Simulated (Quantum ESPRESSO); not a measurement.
## AlAs (111), zinc blende: biaxial strain and the free axis

A thin film takes the in-plane lattice of its substrate and is free along the normal. How do the free axis and the stress follow the misfit? The strained cell has c along the film normal; unstrained it is a = 4.0160 Å, b = 4.0160 Å, c = 9.8372 Å, α = 90.00°, β = 90.00°, γ = 120.00°, with 6 atoms.

Calculated with Quantum ESPRESSO 7.5, PBEsol, GBRV 1.5 ultrasoft potentials, cutoff 680 eV, Fermi–Dirac smearing 0.02 eV, k-mesh 8×8×3, no spin polarisation, no spin-orbit coupling.

Relaxed positions at 0 %:

```csv
atom,x,y,z
As,0.0000,0.0000,0.7500
As,0.3333,0.6667,0.0833
As,0.6667,0.3333,0.4167
Al,0.0000,0.0000,0.0000
Al,0.3333,0.6667,0.3333
Al,0.6667,0.3333,0.6667
```

| ε∥ (%) | a (Å) | c (Å) | ε⊥ (%) | σ (GPa, tension positive) |
| --- | --- | --- | --- | --- |
| −3 | 3.8955 | 10.0026 | 1.682 | −5.22 |
| −2 | 3.9357 | 9.9457 | 1.104 | −3.38 |
| −1 | 3.9758 | 9.8901 | 0.538 | −1.65 |
| 0 | 4.0160 | 9.8372 | 0.000 | −0.01 |
| 2 | 4.0963 | 9.7334 | −1.055 | 2.96 |
| 3 | 4.1365 | 9.6848 | −1.549 | 4.29 |

**Question.** A film of this kind shows the reflection with d = c/9 at 2θ = 90.238° (Cu Kα1, λ = 1.5406 Å). What are its in-plane strain and stress?

Least squares with y = y0 + y1 ε + y2 ε² (ε in %) gives ε⊥ = −0.005 + (−0.5388) ε + (0.0078) ε² and σ = −0.01 + (1.585) ε + (−0.050) ε² GPa. The linear terms put the ratio of free to applied strain at −0.539 and the biaxial modulus at 159 GPa.

Bragg's law gives c = 9λ/(2 sin θ) = 9.7840 Å, so ε⊥ = −0.540 %. Solving the quadratic for the root near zero gives ε∥ = 1.01 % and σ = 1.54 GPa. The run was made at +1 % and its stress is 1.52 GPa.

The negative ε² term means that the crystal stiffens in compression and softens in tension.

The same fit over all rows at other levels or in other programs gives the strain ratio = −0.528 with PBEsol (Quantum ESPRESSO, PseudoDojo).

Wall times in the study that this comes from, which may hold more runs than are used here (Quantum ESPRESSO's pw.x, PBEsol, AlAs), all on 8 MPI ranks of Arm Neoverse V1, shared host:

| run | atoms | k-mesh | cutoff | runs | wall time |
| --- | --- | --- | --- | --- | --- |
| cell relaxation | 2 | 8×8×8 | 680.3 eV | 1 | 6.6 s |
| cell relaxation, bands at fixed density and linear response | 6 | 8×8×3 | 680.3 eV | 7 | 3 to 4.3 min each |
| cell relaxation | 2 | 8×8×8 | 1170.1 eV | 1 | 12 s |
| cell relaxation and bands at fixed density | 6 | 8×8×3 | 1170.1 eV | 7 | 2 to 5.2 min each |

[Logs are printed without paths, hosts, clocks, repeated set-up lines and the standing remarks that a program may print on its own settings, such as how far it seeks lower states.]
